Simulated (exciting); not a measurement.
# Electron–core-hole interaction in the Zr L₃ spectrum of ZrBrN

Aim: the Zr L₃ absorption edge of ZrBrN with the electron–hole interaction treated explicitly, and what each term of the kernel does.

Method: X-ray absorption, core-level Bethe-Salpeter equation, exchange and statically screened direct term, Tamm-Dancoff, all-electron LAPW+lo LDA, in exciting sodium.

## 1. The starting structure

The structure is orthorhombic, space group Pmmn (No. 59). The conventional cell has a = 3.581 Å, b = 4.116 Å, c = 8.701 Å, α = 90.00°, β = 90.00°, γ = 90.00°. Zr has 4 N at 2.12 Å and 2 Br at 2.85 Å nearest. Nearest to Br lie 2 Zr at 2.85 Å. Nearest to N lie 4 Zr at 2.12 Å. Farther neighbours and most contacts between anions are not listed.

Structure file:

```cif
data_structure
_symmetry_space_group_name_H-M 'P 1'
_symmetry_Int_Tables_number 1
_cell_length_a 3.5810
_cell_length_b 4.1160
_cell_length_c 8.7010
_cell_angle_alpha 90.000
_cell_angle_beta 90.000
_cell_angle_gamma 90.000
_cell_volume 128.25
loop_
_atom_site_label
_atom_site_type_symbol
_atom_site_fract_x
_atom_site_fract_y
_atom_site_fract_z
_atom_site_occupancy
Zr1 Zr 0.50000 0.00000 0.90500 1
Zr2 Zr 0.00000 0.50000 0.09500 1
Br3 Br 0.00000 0.00000 0.65000 1
Br4 Br 0.50000 0.50000 0.35000 1
N5 N 0.00000 0.00000 0.03500 1
N6 N 0.50000 0.50000 0.96500 1
```

Differences between curves are given as r.m.s. difference over r.m.s. height.

## 2. Ground state

The species files are the program's own, with muffin-tin radii set in the input.

input.xml reads:

```
<input>
  <title>ZrBrN</title>
  <structure speciespath="." autormt="false" epslat="1.0e-5">
    <crystal>
      <basevect>6.7671092510 0.0000000000 0.0000000000</basevect>
      <basevect>0.0000000000 7.7781127275 0.0000000000</basevect>
      <basevect>0.0000000000 0.0000000000 16.4425070074</basevect>
    </crystal>
    <species speciesfile="Zr.xml" rmt="2.240">
      <atom coord="0.5000000000 0.0000000000 0.9050000000"/>
      <atom coord="0.0000000000 0.5000000000 0.0950000000"/>
    </species>
    <species speciesfile="Br.xml" rmt="2.300">
      <atom coord="0.0000000000 0.0000000000 0.6500000000"/>
      <atom coord="0.5000000000 0.5000000000 0.3500000000"/>
    </species>
    <species speciesfile="N.xml" rmt="1.642">
      <atom coord="0.0000000000 0.0000000000 0.0350000000"/>
      <atom coord="0.5000000000 0.5000000000 0.9650000000"/>
    </species>
  </structure>
  <groundstate do="fromscratch" xctype="LDA_PW" ngridk="4 4 2" rgkmax="7" gmaxvr="14" nempty="8" swidth="0.001" maxscl="100" epsengy="1e-5"/>
</input>
```

Launch:

```console
> OMP_NUM_THREADS=1 mpirun -n 2 exciting
```

Log:

```text
EXCITING SODIUM started
********************************************************************************
* Ground-state run starting from atomic densities                              *
********************************************************************************
+ Starting initialization                                                      +
 Lattice vectors (cartesian) :
      6.7671092510      0.0000000000      0.0000000000
      0.0000000000      7.7781127275      0.0000000000
      0.0000000000      0.0000000000     16.4425070074
 Reciprocal lattice vectors (cartesian) :
      0.9284888235      0.0000000000      0.0000000000
      0.0000000000      0.8078033229      0.0000000000
      0.0000000000      0.0000000000      0.3821306145
 Unit cell volume                           :     865.4569236619
 Brillouin zone volume                      :       0.2866118540
 Species :    1 (Zr)
     parameters loaded from                 :    Zr.xml
     name                                   :    zirconium
     nuclear charge                         :     -40.00000000
     electronic charge                      :      40.00000000
     atomic mass                            :  166291.17910000
     muffin-tin radius                      :       2.24000000
     # of radial points in muffin-tin       :     400
     atomic positions (lattice) :
       1 :   0.00000000  0.00000000  0.00000000
       2 :   0.50000000  0.50000000  0.19000000
 Species :    2 (Br)
     parameters loaded from                 :    Br.xml
     name                                   :    bromine
     nuclear charge                         :     -35.00000000
     electronic charge                      :      35.00000000
     atomic mass                            :  145656.08150000
     muffin-tin radius                      :       2.30000000
     # of radial points in muffin-tin       :     350
     atomic positions (lattice) :
       1 :   0.50000000  0.00000000  0.74500000
       2 :   0.00000000  0.50000000  0.44500000
 Species :    3 (N)
     parameters loaded from                 :    N.xml
     name                                   :    nitrogen
     nuclear charge                         :      -7.00000000
     electronic charge                      :       7.00000000
     atomic mass                            :   25532.72506000
     muffin-tin radius                      :       1.64200000
     # of radial points in muffin-tin       :     250
     atomic positions (lattice) :
       1 :   0.50000000  0.00000000  0.13000000
       2 :   0.00000000  0.50000000  0.06000000
 Total number of atoms per unit cell        :       6
 Spin treatment                             :    spin-unpolarised
 Number of Bravais lattice symmetries       :       8
 Number of crystal symmetries               :       8
 k-point grid                               :       4    4    2
 Total number of k-points                   :      18
 k-point set is reduced with crystal symmetries
 R^MT_min * |G+k|_max (rgkmax)              :       7.00000000
 Species with R^MT_min                      :       3 (N)
 Maximum |G+k| for APW functions            :       4.26309379
 Maximum |G| for potential and density      :      14.00000000
 G-vector grid sizes                        :      32    36    75
 Total number of G-vectors                  :   40117
 Maximum angular momentum used for
     APW functions                          :       8
     computing H and O matrix elements      :       8
     potential and density                  :       8
     inner part of muffin-tin               :       2
 Total nuclear charge                       :    -164.00000000
 Total electronic charge                    :     164.00000000
 Total core charge                          :      96.00000000
 Total valence charge                       :      68.00000000
 Number of empty states                     :       8
 Total number of valence states             :      43
 Maximum Hamiltonian size                   :    1208
 Maximum number of plane-waves              :    1144
 Total number of local-orbitals             :      64
 Exchange-correlation type                  :       3
     Perdew-Wang, Phys. Rev. B 45, 13244 (1992)
 Smearing scheme                            :    Gaussian
 Smearing width                             :       0.00100000
 Using multisecant Broyden potential mixing
+ Ending initialization                                                        +
********************************************************************************
* Groundstate module started                                                   *
********************************************************************************
 Output level for this task is set to normal
+ Self-consistent loop started                                                 +
 Density and potential initialised from atomic data
+ SCF iteration number :    1                                                  +
 Total energy                               :    -12505.81131262
 _______________________________________________________________
 Fermi energy                               :         0.14026120
 Kinetic energy                             :     12872.11986960
 Coulomb energy                             :    -24965.76287064
 Exchange energy                            :      -397.45030400
 Correlation energy                         :       -14.71800758
 DOS at Fermi energy (states/Ha/cell)       :         0.00000000
 Electron charges :
     core                                   :        96.00000000
     core leakage                           :         0.00017507
     valence                                :        68.00000000
     interstitial                           :        10.30317317
     charge in muffin-tin spheres :
                  atom     1    Zr          :        36.64575123
                  atom     2    Zr          :        36.64575123
                  atom     3    Br          :        33.12285670
                  atom     4    Br          :        33.12285670
                  atom     5     N          :         7.07980548
                  atom     6     N          :         7.07980548
     total charge in muffin-tins            :       153.69682683
     total charge                           :       164.00000000
 Estimated fundamental gap                  :         0.02426457
        valence-band maximum at    1      0.0000  0.0000  0.0000
     conduction-band minimum at    1      0.0000  0.0000  0.0000
[... further iterations ...]
| Convergence targets achieved. Performing final SCF iteration                 +
 Total energy                               :    -12506.53314899
 _______________________________________________________________
 Fermi energy                               :         0.16533603
 Kinetic energy                             :     12872.76368468
 Coulomb energy                             :    -24967.56650645
 Exchange energy                            :      -397.03612789
 Correlation energy                         :       -14.69419933
 DOS at Fermi energy (states/Ha/cell)       :         0.00000000
 Electron charges :
     core                                   :        96.00000000
     core leakage                           :         0.00017266
     valence                                :        68.00000000
     interstitial                           :        11.11445704
     charge in muffin-tin spheres :
                  atom     1    Zr          :        37.08378745
                  atom     2    Zr          :        37.08378745
                  atom     3    Br          :        33.19345162
                  atom     4    Br          :        33.19345162
                  atom     5     N          :         6.16553241
                  atom     6     N          :         6.16553241
     total charge in muffin-tins            :       152.88554296
     total charge                           :       164.00000000
 Estimated fundamental gap                  :         0.05541998
        valence-band maximum at    1      0.0000  0.0000  0.0000
     conduction-band minimum at    1      0.0000  0.0000  0.0000
+ Self-consistent loop stopped                                                 +
 STATE.OUT is written
********************************************************************************
* Groundstate module stopped                                                   *
********************************************************************************
 Total time spent (seconds)                 :       484.16
| EXCITING SODIUM stopped                                                      =
```

It took 8.1 min on 2 MPI ranks of Arm Neoverse V1, shared host.

The mesh shows a gap of 1.51 eV. Core levels (Dirac, from the valence top):

```
atom  level  energy (eV)
  Zr  2s1/2      -2458.9
  Zr  2p1/2      -2252.0
  Zr  2p3/2      -2166.3
  Zr  3s1/2       -396.9
  Zr  3p1/2       -319.9
  Zr  3p3/2       -306.2
  Zr  3d3/2       -169.8
  Zr  3d5/2       -167.3
```

## 3. A richer basis for the empty states

Each species file gets more local orbitals, built from u and its energy derivative at 0.15 Ha and u at 0.9 Ha.

input.xml is that of step 2.

SPECIES.xml, added lines reads:

```
<lo l="L">  <!-- L = 0, 1, 2 -->
  <wf matchingOrder="0" trialEnergy="0.1500" searchE="false"/>
  <wf matchingOrder="1" trialEnergy="0.1500" searchE="false"/>
  <wf matchingOrder="0" trialEnergy="0.9000" searchE="false"/>
</lo>
```

Launch:

```console
> OMP_NUM_THREADS=1 mpirun -n 2 exciting
```

Log:

```text
EXCITING SODIUM started
********************************************************************************
* Ground-state run starting from atomic densities                              *
********************************************************************************
+ Starting initialization                                                      +
[... lattice and species ...]
 Spin treatment                             :    spin-unpolarised
 Number of Bravais lattice symmetries       :       8
 Number of crystal symmetries               :       8
 k-point grid                               :       4    4    2
 Total number of k-points                   :      18
 k-point set is reduced with crystal symmetries
 R^MT_min * |G+k|_max (rgkmax)              :       7.00000000
 Species with R^MT_min                      :       3 (N)
 Maximum |G+k| for APW functions            :       4.26309379
 Maximum |G| for potential and density      :      14.00000000
 G-vector grid sizes                        :      32    36    75
 Total number of G-vectors                  :   40117
 Maximum angular momentum used for
     APW functions                          :       8
     computing H and O matrix elements      :       8
     potential and density                  :       8
     inner part of muffin-tin               :       2
 Total nuclear charge                       :    -164.00000000
 Total electronic charge                    :     164.00000000
 Total core charge                          :      96.00000000
 Total valence charge                       :      68.00000000
 Number of empty states                     :       8
 Total number of valence states             :      43
 Maximum Hamiltonian size                   :    1262
 Maximum number of plane-waves              :    1144
 Total number of local-orbitals             :     118
 Exchange-correlation type                  :       3
     Perdew-Wang, Phys. Rev. B 45, 13244 (1992)
 Smearing scheme                            :    Gaussian
 Smearing width                             :       0.00100000
 Using multisecant Broyden potential mixing
+ Ending initialization                                                        +
********************************************************************************
* Groundstate module started                                                   *
********************************************************************************
 Output level for this task is set to normal
+ Self-consistent loop started                                                 +
 Density and potential initialised from atomic data
+ SCF iteration number :    1                                                  +
 Total energy                               :    -12505.78291933
 _______________________________________________________________
 Fermi energy                               :         0.14025991
 Kinetic energy                             :     12872.11471078
 Coulomb energy                             :    -24965.72659498
 Exchange energy                            :      -397.45280658
 Correlation energy                         :       -14.71822855
 DOS at Fermi energy (states/Ha/cell)       :         0.00000000
 Electron charges :
     core                                   :        96.00000000
     core leakage                           :         0.00017507
     valence                                :        68.00000000
     interstitial                           :        10.30943950
     charge in muffin-tin spheres :
                  atom     1    Zr          :        36.64527221
                  atom     2    Zr          :        36.64527221
                  atom     3    Br          :        33.12261812
                  atom     4    Br          :        33.12261812
                  atom     5     N          :         7.07738993
                  atom     6     N          :         7.07738993
     total charge in muffin-tins            :       153.69056050
     total charge                           :       164.00000000
 Estimated fundamental gap                  :         0.02426490
        valence-band maximum at    1      0.0000  0.0000  0.0000
     conduction-band minimum at    1      0.0000  0.0000  0.0000
[... further iterations ...]
+ SCF iteration number :   34                                                  +
[key lines of the parts left out:]
Total energy                               :    -12506.53616499
Fermi energy                               :         0.16550772
```

The job ended after 15 min (2 MPI ranks).

The run was cut off at its time limit.

(Continued in part 2 of 3.)

[Banner, clock and machine lines of the logs are left out without a mark of their own.]

[Logs are printed without paths, hosts, clocks, repeated set-up lines and the standing remarks that a program may print on its own settings, such as how far it seeks lower states.]

[Hosts, paths, dates, database ids (printed as entryN), source tags and the programs' standing remarks are cut or masked in the printed files.]
